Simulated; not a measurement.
# Random rutile alloy of IrO2 and SiO2 (96 atoms) in motion, part 2 of 2

Wanted: a short trajectory of random rutile alloy of IrO2 and SiO2 (96 atoms) with its pair distributions.

Kohn-Sham DFT, PBE, PAW (set soft_2), plane waves.

The cell: 20 Si, 64 O and 12 Ir. The host structure and its lattice constant were typed by rule, without a check against the phase diagram. The main run has no spin polarisation. The levels lack spin–orbit coupling.

So far. Step 2 (Dynamics started at 600 K): Over the second half of 66 fs the temperature averages 1795 K with swings of 55 K r.m.s. The conserved energy stays within 1.2 meV/atom, peak to peak. From first frame to last O has the largest mean square displacement, 0.10 Å² at the end; the farthest move is 0.61 Å. The mean temperature of 1795 K lies well off the 600 K of the input: without a thermostat, the energy that the start releases heats the cell.

### Step 3. Structure statistics late in the run

The g(r) is a mean over the second half; what follows it is taken at the last frame.

Density 7.67 g/cm³, 8.772 Å³ an atom.

Mean of 18 frames. Pair distribution functions g(r), in bins of 0.2 Å:

| r (Å) | total | O-O | O-Si | O-Ir | Si-Si | Si-Ir | Ir-Ir |
| --- | --- | --- | --- | --- | --- | --- | --- |
| 1.50 | 0.10 | 0.00 | 0.36 | 0.00 | 0.00 | 0.00 | 0.00 |
| 1.70 | 1.54 | 0.00 | 5.36 | 0.34 | 0.00 | 0.00 | 0.00 |
| 1.90 | 1.85 | 0.00 | 3.39 | 5.46 | 0.00 | 0.00 | 0.00 |
| 2.10 | 0.65 | 0.17 | 0.63 | 2.38 | 0.00 | 0.00 | 0.00 |
| 2.30 | 0.49 | 1.07 | 0.02 | 0.06 | 0.00 | 0.00 | 0.00 |
| 2.50 | 1.32 | 2.91 | 0.00 | 0.00 | 0.43 | 0.15 | 0.00 |
| 2.70 | 1.35 | 2.80 | 0.02 | 0.01 | 1.31 | 0.76 | 0.00 |
| 2.90 | 0.74 | 1.29 | 0.16 | 0.08 | 1.10 | 0.93 | 1.03 |
| 3.10 | 0.90 | 0.79 | 0.88 | 0.92 | 1.74 | 1.16 | 1.32 |
| 3.30 | 1.33 | 0.39 | 1.77 | 1.35 | 4.29 | 3.65 | 3.72 |
| 3.50 | 0.95 | 0.45 | 1.03 | 1.26 | 1.98 | 2.10 | 3.94 |
| 3.70 | 0.78 | 0.42 | 1.26 | 1.27 | 0.00 | 0.48 | 0.47 |
| 3.90 | 0.82 | 0.49 | 1.39 | 1.23 | 0.00 | 0.16 | 0.00 |
| 4.10 | 1.01 | 0.79 | 1.48 | 1.07 | 0.56 | 0.64 | 0.54 |
| 4.30 | 1.34 | 1.21 | 1.56 | 1.49 | 1.14 | 0.99 | 1.01 |
| 4.50 | 1.19 | 1.65 | 0.77 | 1.13 | 0.48 | 0.54 | 0.47 |
| 4.70 | 0.88 | 1.51 | 0.38 | 0.51 | 0.08 | 0.16 | 0.00 |
| 4.90 | 0.82 | 1.17 | 0.53 | 0.45 | 0.85 | 0.69 | 0.23 |
| 5.10 | 1.21 | 1.15 | 0.92 | 0.93 | 2.66 | 2.73 | 2.04 |
| 5.30 | 1.25 | 1.02 | 1.21 | 1.29 | 1.98 | 2.37 | 2.71 |
| 5.50 | 0.95 | 0.76 | 1.17 | 1.22 | 0.45 | 0.99 | 0.45 |
| 5.70 | 0.65 | 0.47 | 0.88 | 0.90 | 0.43 | 0.43 | 0.15 |
| 5.90 | 0.61 | 0.66 | 0.58 | 0.66 | 0.36 | 0.54 | 0.32 |
| 6.10 | 0.74 | 0.84 | 0.73 | 0.58 | 0.57 | 0.65 | 0.64 |
| 6.30 | 1.07 | 0.93 | 1.42 | 1.40 | 0.31 | 0.25 | 0.17 |
| 6.50 | 1.38 | 1.29 | 1.70 | 1.69 | 0.51 | 0.41 | 0.34 |
| 6.70 | 1.39 | 1.61 | 1.16 | 1.15 | 1.36 | 1.49 | 1.47 |
| 6.90 | 1.27 | 1.22 | 0.95 | 1.08 | 2.43 | 2.57 | 2.96 |

Bonds by pair of elements; cutoffs follow the first minimum of g(r), held within bounds set by covalent radii, and pairs that aren't listed don't count as bonded:

| pair A-B | cutoff (Å) | bonds | mean length (Å) | spread (Å) | shortest (Å) | B about A | A about B |
| --- | --- | --- | --- | --- | --- | --- | --- |
| O-Si | 2.16 | 119 | 1.79 | 0.121 | 1.54 | 1.86 | 5.95 |
| O-Ir | 2.52 | 72 | 2.00 | 0.109 | 1.81 | 1.12 | 6 |

How many atoms have how many bonded neighbours:

| element | mean | 2 | 3 | 5 | 6 |
| --- | --- | --- | --- | --- | --- |
| Ir | 6 | 0 | 0 | 0 | 12 |
| O | 2.98 | 1 | 63 | 0 | 0 |
| Si | 5.95 | 0 | 0 | 1 | 19 |

Bond angles (no mean is given where the spread exceeds 20°):

| angle | count | mean (°) | spread (°) |
| --- | --- | --- | --- |
| O-Si-O | 295 | - | - |
| O-Ir-O | 180 | - | - |
| Ir-O-Si | 84 | 117 | 17.2 |
| Si-O-Si | 76 | 124 | 17.3 |
| Ir-O-Ir | 30 | 116 | 13.8 |

Oxygen atoms by the number of network formers (Si, P, Ge, B, Al, As, Ga) bound to them:

| network formers bound to O | O atoms | per cent |
| --- | --- | --- |
| 0 | 4 | 6.2 |
| 1 | 18 | 28.1 |
| 2 | 25 | 39.1 |
| 3 | 17 | 26.6 |

Network units: each former by its oxygen neighbours and how many of them bridge to another former:

| former | O neighbours | bridging O | atoms |
| --- | --- | --- | --- |
| Si | 5 | 5 | 1 |
| Si | 6 | 4 | 6 |
| Si | 6 | 5 | 6 |
| Si | 6 | 6 | 7 |

Bond length by coordination (bonds to H left out):

| element | coordination | atoms | mean bond length (Å) |
| --- | --- | --- | --- |
| O | 2 | 1 | 1.76 |
| O | 3 | 63 | 1.87 |
| Si | 5 | 1 | 1.85 |
| Si | 6 | 19 | 1.79 |

Rings of the network by King's shortest-path rule, up to 12 atoms, one path for each pair of neighbours; H, halogens, alkali and alkaline-earth atoms are left out, and the last column divides by all other atoms, bonded or not:

| ring size (atoms) | rings | per network atom |
| --- | --- | --- |
| 4 | 31 | 0.323 |
| 6 | 124 | 1.29 |
| 8 | 97 | 1.01 |

First main peaks of g(r), for some of the pairs, lie near 2.58 Å (O-O), 1.77 Å (O-Si) and 1.94 Å (O-Ir). With the cutoffs above, all Ir atoms have 6, 98 % of O atoms have 3 and 95 % of Si atoms have 6 bonded neighbours. Counting bonds to Si alone, not to Ir, 39 % of the oxygens join two of these atoms and 28 % one; 27 % join three; 6 % join none. The commonest Si unit has 6 oxygens, 6 of them shared with other formers (7 of 20 atoms). Rings of 6 atoms are the most common (49 % of those counted); sizes run from 4 to 8.

### Step 4. Single point at the last frame

The last frame is solved once more, with the analyses that the dynamics left out.

input.yaml reads:

```yaml
crystal:
  lattice:
    - [8.5972, 0.0, 0.0]
    - [0.0, 8.5972, 0.0]
    - [0.0, 0.0, 11.3936]
  atoms:
    - { symbol: Si, position: [0.99703, 0.98919, 0.98872] }
    - { symbol: Si, position: [0.2533, 0.23762, 0.12588] }
    - { symbol: O, position: [0.14762, 0.14933, 0.00023] }
    - { symbol: O, position: [0.3493, 0.32424, 0.99786] }
    [... 86 atom lines left out ...]
    - { symbol: Si, position: [0.50539, 0.49754, 0.74985] }
    - { symbol: Si, position: [0.75745, 0.73828, 0.87791] }
    - { symbol: O, position: [0.6691, 0.64268, 0.76072] }
    - { symbol: O, position: [0.83559, 0.83128, 0.75726] }
    - { symbol: O, position: [0.60619, 0.91163, 0.87777] }
    - { symbol: O, position: [0.90597, 0.59653, 0.89512] }
kpoints:
  mp_grid: { grid: [2, 2, 1] }
hamiltonian:
  xc: pbe
scf:
  occupations: { method: gaussian, width: 0.025 }
output:
  forces: true
  stress: true
  populations: true
  dos:
    method: { smearing: { sigma: 0.08 } }
    de: 0.1
    projected: { site_lists: { Ir: [Ir], O: [O], Si: [Si] } }
  eigenvalues: true
  write_density: true
  write_potential: true
  volumetric_format: npy
  elf: true
```

The run is started by

```
dft run input.yaml --threads 8 --pin off --max-ram 15872MiB --backend cpu --events-out ev --progress --plain --runs-dir out
```

Numbers of over 12 decimals in the logs are rounded to 6 here.

Output:

```text
[...]
Crystal: 96 atoms, lattice volume = 842.122 Å³
Basis set: ecut = 420 eV, 16479 PW (Γ), exchange–correlation on 120×120×160 points (8 copies of the dense FFT grid, shifted against one another)
Bands: 430, of which v1, the nominal top of the filled ones, is band 334 counted from 1 (333 counted from 0)
Symmetry: 1 space group operations
[...]
k-points: 4
[...]
SCF iter   1: F=—  HF=-192248.072387 eV  |F-HF|=—  |Δ(HF+E_count)|=         —  Δρ=1.35e-2  dr2=2.18e0  ethr=1.77e-3  ⟨swp⟩=6.0  Hψ=6613  notcnv=0  defer=305
[...]
SCF iter  15: F=-192247.813476 eV  HF=-192247.813476 eV  |F-HF|=1.39e-8  |Δ(HF+E_count)|=   7.04e-9  Δρ=7.06e-7  dr2=1.68e-8  ethr=1.50e-11  ⟨swp⟩=17.0  Hψ=13129  notcnv=0
SCF 1 converged in 15 iterations: F = -192247.813476 eV  dr2 = 1.68e-8
[...]
SCF converged after 15 iterations
Free energy (F): -192247.813476 eV
[...]
Internal energy: -192247.802646 eV  (E = F + TS)
E sigma→0 (E₀):  -192247.808061 eV
Entropy (-TS):   -0.010830 eV (-0.113 meV/atom)
Fermi energy:    12.799401 eV
[...]
--- Forces (eV/Å), atoms counted from 1 ---
  atom   1  Si     1.11718769    -0.34080671     0.22055402
  atom   2  Si     1.48288911     2.81255800    -5.86217126
  atom   3  O     -0.67937007    -0.59476883    -0.40342806
  atom   4  O     -0.25528291     0.30439752    -0.12901368
  atom   5  O     -0.11136384     1.14390821    -1.16238979
  atom   6  O      1.43475256    -0.23298381    -3.27475617
  atom   7  Ir     2.52962284    -1.55161734     4.72759902
  atom   8  Ir     0.53344805     2.21746607    -2.16815367
  atom   9  O     -1.97306908    -1.87643684     2.79561023
  atom  10  O     -0.91131165    -1.12183402     2.24269164
  atom  11  O      0.80760600    -2.04861661     0.51901188
  atom  12  O      1.85944706    -2.66926738    -1.09716913
  atom  13  Ir    -0.33240193     1.87370504    -5.51304023
  atom  14  Ir     1.26572741     1.03112414    -3.61978567
[...]
atom  95  O     -0.92563493    -2.61568039     0.60130763
  atom  96  O     -0.57663763     0.14333776    -1.05128432
  max |Σ_I F_I| component: 3.04e-5 eV/Å
--- Stress (GPa, compression-positive) ---
       17.987512       2.458882       0.765046
        2.458882      22.132451      -0.350534
        0.765046      -0.350534      14.978324
  P = ⅓ Tr σ = 18.3661 GPa (183.661 kbar)
--- Band table (eV) ---
[...]
--- Löwdin populations: 96 sites ---
  site symbol       q [e]
     0     Si      2.4069
     1     Si      2.3908
     2      O      6.7233
[...]
95      O      6.6663
  spilling = 0.008401 (of n_electrons = 668.000000)
```

Run time: 47 s. Hardware: 8 threads of Arm Neoverse V1, shared host; peak memory 6.1 GiB.

Numbers from this run:

```
free energy                             : -192247.8135 eV
free energy per atom                    : -2002.5814 eV/atom
SCF cycles                              : 15
pressure                                : 18.37 GPa
r.m.s. force component                  : 2.158 eV/Å
longest force                           : 8.579 eV/Å
Fermi energy                            : 12.8 eV
levels partly filled by over 2 per cent : 4
spilling of the projection              : 0.008401
```

Neighbours are counted within 2.16 Å (O-Si), 2.52 Å (O-Ir), the cutoffs taken from the dynamics.

Length of the force by element and coordination:

| element | coordination | atoms | mean length of the force (eV/Å) | spread | least | most |
| --- | --- | --- | --- | --- | --- | --- |
| Ir | all | 12 | 4.63 | 1.17 | 2.89 | 6.40 |
| O | all | 64 | 3.17 | 1.67 | 0.418 | 8.58 |
| O | 2 | 1 | 2.58 | 0 | 2.58 | 2.58 |
| O | 3 | 63 | 3.18 | 1.68 | 0.418 | 8.58 |
| Si | all | 20 | 3.07 | 1.71 | 0.946 | 6.67 |
| Si | 5 | 1 | 2.02 | 0 | 2.02 | 2.02 |
| Si | 6 | 19 | 3.12 | 1.73 | 0.946 | 6.67 |

Löwdin charges by element and coordination (they lack the spilled electrons, 0.058 e an atom on average):

| element | coordination | atoms | mean charge (e) | spread | least | most |
| --- | --- | --- | --- | --- | --- | --- |
| Ir | all | 12 | 1.41 | 0.0641 | 1.29 | 1.53 |
| O | all | 64 | -0.679 | 0.0495 | -0.758 | -0.546 |
| O | 2 | 1 | -0.734 | 0 | -0.734 | -0.734 |
| O | 3 | 63 | -0.678 | 0.0494 | -0.758 | -0.546 |
| Si | all | 20 | 1.61 | 0.0196 | 1.57 | 1.66 |
| Si | 5 | 1 | 1.58 | 0 | 1.58 | 1.58 |
| Si | 6 | 19 | 1.61 | 0.019 | 1.57 | 1.66 |

Density of states as counts of states in windows of 1 eV (from the Fermi level), total and the larger projections:

| from (eV) | to (eV) | total | O p | Ir d |
| --- | --- | --- | --- | --- |
| -10 | -9 | 22.8 | 14.9 | 2.8 |
| -9 | -8 | 35.2 | 23.8 | 5.4 |
| -8 | -7 | 46.7 | 32.9 | 7.2 |
| -7 | -6 | 45.2 | 33.7 | 5.8 |
| -6 | -5 | 46.2 | 36.3 | 5.4 |
| -5 | -4 | 51.0 | 42.1 | 5.3 |
| -4 | -3 | 52.0 | 43.9 | 5.4 |
| -3 | -2 | 46.1 | 38.3 | 6.0 |
| -2 | -1 | 44.9 | 24.4 | 19.0 |
| -1 | 0 | 33.0 | 14.7 | 17.3 |
| 0 | 1 | 13.7 | 6.0 | 7.3 |
| 1 | 2 | 4.6 | 1.5 | 2.6 |
| 2 | 3 | 17.8 | 5.5 | 9.9 |
| 3 | 4 | 21.1 | 7.0 | 9.9 |
| 4 | 5 | 7.7 | 2.5 | 3.0 |

The curve was stored every 0.100 eV, coarse against its broadening of 0.08 eV, so these counts are rough.

Between -26 and -10 eV lie 147 more states.

The stored curve holds about 570 of the 668 electrons; the rest, give or take the few that broadening carries across the Fermi level, lie in deeper levels below its range.

The levels nearest the highest filled one (over half full), pooled over k-points and spins:

| level less the highest filled one (eV) | occupation |
| --- | --- |
| -0.0739 | 2 |
| -0.0662 | 2 |
| -0.0428 | 2 |
| -0.0164 | 1.98 |
| -0.0123 | 1.97 |
| 0 | 1.85 |
| 0.0258 | 0.99 |
| 0.0274 | 0.921 |
| 0.0445 | 0.286 |
| 0.107 | 0 |
| 0.118 | 0 |
| 0.127 | 0 |

ELF in the ab plane at fractional z = 0.239, with atoms of Ir and O and Si within 0.2 Å of it. It is the smooth field of the valence electrons, not physical close to the nuclei.

Values, 13 rows by 16 columns, each cell a mean:
```
0.62 0.59 0.27 0.05 0.32 0.59 0.66 0.37 0.12 0.17 0.08 0.04 0.30 0.44 0.36 0.54
0.41 0.28 0.10 0.08 0.65 0.67 0.67 0.66 0.16 0.11 0.05 0.15 0.74 0.66 0.69 0.33
0.08 0.18 0.33 0.20 0.35 0.69 0.78 0.51 0.05 0.08 0.21 0.18 0.53 0.70 0.77 0.35
0.19 0.73 0.74 0.68 0.28 0.17 0.21 0.09 0.12 0.61 0.74 0.64 0.25 0.30 0.26 0.06
0.33 0.78 0.67 0.77 0.41 0.06 0.15 0.32 0.31 0.59 0.61 0.74 0.46 0.04 0.08 0.14
0.23 0.50 0.55 0.48 0.12 0.10 0.35 0.60 0.60 0.40 0.47 0.51 0.16 0.06 0.17 0.17
0.13 0.19 0.09 0.03 0.10 0.24 0.30 0.59 0.61 0.56 0.23 0.05 0.16 0.46 0.51 0.23
0.18 0.15 0.06 0.09 0.61 0.75 0.66 0.33 0.38 0.26 0.10 0.06 0.56 0.75 0.72 0.70
0.10 0.04 0.05 0.14 0.63 0.59 0.75 0.47 0.10 0.06 0.04 0.08 0.44 0.69 0.72 0.68
0.11 0.48 0.55 0.30 0.25 0.51 0.51 0.17 0.08 0.23 0.19 0.12 0.14 0.33 0.43 0.20
0.32 0.78 0.60 0.69 0.22 0.07 0.06 0.06 0.49 0.79 0.70 0.38 0.11 0.06 0.04 0.07
0.33 0.52 0.73 0.64 0.13 0.10 0.23 0.20 0.61 0.73 0.72 0.62 0.09 0.05 0.18 0.37
0.60 0.43 0.28 0.14 0.03 0.10 0.23 0.14 0.27 0.61 0.57 0.29 0.03 0.10 0.40 0.64
```
Columns run along a (8.6 Å), rows up along b (8.6 Å). Atoms in or near the plane, at fractional coordinates: Ir at (0.00, 0.99), O at (0.14, 0.17), O at (0.35, 0.35), Si at (0.99, 0.51), O at (0.16, 0.67), O at (0.36, 0.85), Si at (0.49, 0.00), O at (0.87, 0.37), Ir at (0.50, 0.52), O at (0.66, 0.67), O at (0.84, 0.84).

Electrostatic potential energy in the ab plane at fractional z = 0.239, with atoms of Ir and O and Si within 0.2 Å of it. With pseudopotentials it is smooth inside the atoms' cores, unlike the true potential.

Values in eV, 13 rows by 16 columns, each cell a mean:
```
-45 -21  10  17  17   9  -5 -31 -33  -2  14  17  16  11  -4 -40
 -3   8  15  16   9 -26 -28   2   7  12  15  15   2 -27 -14   0
 16  17  16  14  11  -9  -7  14  17  16  15  12   2 -21  -4  15
 17   9 -17  -7  12  14  16  16  16   9 -16 -10  11  14  16  17
 10   2 -26 -12  14  15  12   4   1  -2 -31 -19  13  15  14  10
-25   2  11  16  17  15  -1 -37 -43 -19   5  13  17  14   1 -26
-42  -5  14  17  17  14  -5 -42 -46 -21  11  17  17  13  -7 -41
 -4   9  15  17  10 -12  -8  -3  -5   7  15  16  14 -17 -25  -9
 15  16  15  13   0 -32 -19  13  15  16  16  15  12 -18 -20   9
 17  14   5   8   9   6  12  17  18  17  15  13  12  13  15  17
 15  -9 -33  -9  11  14  16  16  15  -4  -6  11  14  15  16  16
 -3  -3 -11   7  15  15  11   3  -1 -24 -22  11  16  16  12   2
-45 -22  10  16  17  14  -2 -37 -38  -8  10  17  17  15  -2 -38
```
Columns run along a (8.6 Å; values clipped at the 3rd and 97th percentile), rows up along b (8.6 Å). Atoms in or near the plane, at fractional coordinates: Ir at (0.00, 0.99), O at (0.14, 0.17), O at (0.35, 0.35), Si at (0.99, 0.51), O at (0.16, 0.67), O at (0.36, 0.85), Si at (0.49, 0.00), O at (0.87, 0.37), Ir at (0.50, 0.52), O at (0.66, 0.67), O at (0.84, 0.84).

Mean Löwdin charges: Ir +1.41, O -0.68, Si +1.61 e (they miss 0.84 % of the electrons, so they add up to more than the cell's charge).

The surroundings of Ir13, one of the 12 Ir atoms, nearest first, numbered as they follow in the input and with coordinates relative to it.

| atom | x | y | z | distance (Å) | bonds | Löwdin charge (e) | Fx | Fy | Fz (eV/Å) |
| --- | --- | --- | --- | --- | --- | --- | --- | --- | --- |
| Ir13 | 0.00 | 0.00 | 0.00 | 0.00 | 6 | 1.35 | -0.33 | 1.87 | -5.51 |
| O41 | 0.85 | -0.70 | 1.53 | 1.89 | 3 | -0.60 | -1.07 | 1.63 | 0.63 |
| O66 | -0.82 | 0.87 | 1.50 | 1.92 | 3 | -0.62 | 1.24 | -1.71 | 0.99 |
| O60 | -0.83 | 0.79 | -1.66 | 2.02 | 3 | -0.61 | 0.99 | 0.45 | 0.37 |
| O88 | -1.64 | -1.21 | -0.14 | 2.05 | 3 | -0.71 | 2.53 | 1.01 | 1.16 |
| O15 | 1.34 | 1.56 | -0.16 | 2.06 | 3 | -0.60 | -1.43 | -2.54 | 2.83 |
| O35 | 1.03 | -0.93 | -1.57 | 2.10 | 3 | -0.73 | -2.78 | 3.80 | -0.62 |
| Si19 | 0.09 | 0.06 | 2.86 | 2.86 | 6 | 1.61 | -4.02 | 0.26 | -0.44 |

The column of bonds counts only the pairs O-Si within 2.16 Å, O-Ir within 2.52 Å; other neighbours, such as metal atoms beside each other in a compound, aren't counted, and periodic images can show an atom twice.

### Step 5. A run with a doubtful setting

The input is spoilt on purpose; the run shows how that looks.

This step: Kohn-Sham DFT, PBE, PAW (set soft_2), localised support functions (low).

input.yaml, the sections that differ from step 4:

```yaml
scf:
  occupations: { method: tetrahedron }
  eigensolver: { kind: { support_functions: { accuracy: low } } }
  max_iter: 75
output:
  forces: true
# crystal, kpoints, hamiltonian: as in step 4
```

Output:

```text
Error: scf.eigensolver.kind.support_functions with scf.occupations.method: tetrahedron|tetrahedron_uncorrected — tetrahedra are not implemented on support functions; set another scf.occupations.method, or use scf.eigensolver.kind: auto
```

It took 0.03 s on 8 threads; peak memory 0.031 GiB.

The run ended with an error.

The program's message: “Error: scf.eigensolver.kind.support_functions with scf.occupations.method: tetrahedron|tetrahedron_uncorrected — tetrahedra are not implemented on support functions; set another scf.occupations.method …”

The fault in the input: tetrahedra on support functions (scf.occupations.method = "tetrahedron" and scf.occupations.width removed). The fix is to go back to the occupations of the reference.

### Step 6. Outcome

```
mean temperature, second half                                : 1795 K
temperature swing, second half                               : 55.21 K
slope of the conserved energy against time, by least squares : -0.6328 meV/atom/ps
free energy per atom                                         : -2002.5814 eV/atom
density                                                      : 7.675 g/cm³
pressure                                                     : 18.37 GPa
r.m.s. force component                                       : 2.158 eV/Å
wall time of the 2 DFT runs                                  : 5.4 min
```

**Reading.** Over the second half of 66 fs the temperature averages 1795 K with swings of 55 K r.m.s. The conserved energy stays within 1.2 meV/atom, peak to peak. The mean temperature of 1795 K lies well off the 600 K of the input: without a thermostat, the energy that the start releases heats the cell. The count of bonds goes from 191 in the first frame to 191 in the last, by one set of cutoffs: 1 pairs passed out of them and 1 came within. The run spans 0.07 ps, too short for its means to be equilibrium values. With the cutoffs above, all Ir atoms have 6, 98 % of O atoms have 3 and 95 % of Si atoms have 6 bonded neighbours. Counting bonds to Si alone, not to Ir, 39 % of the oxygens join two of these atoms and 28 % one; 27 % join three; 6 % join none.

4 levels are partly filled, by over 2 % (on the run's k-points): no clear gap opens at this level.

Caveats: The stress is far from hydrostatic: its diagonal is 18.0, 22.1, 15.0 GPa, compression counted positive. The dynamics ran on a 1×1×1 mesh and the single point on 2×2×1, so their forces and energies differ by that too. The pressure of 18 GPa is that of one thermal frame at a volume set beforehand, without the kinetic term.

[Logs are printed without paths, hosts, clocks, repeated set-up lines and the standing remarks that a program may print on its own settings, such as how far it seeks lower states.]

[Hosts, paths, dates, database ids (printed as entryN), source tags and the programs' standing remarks are cut or masked in the printed files.]
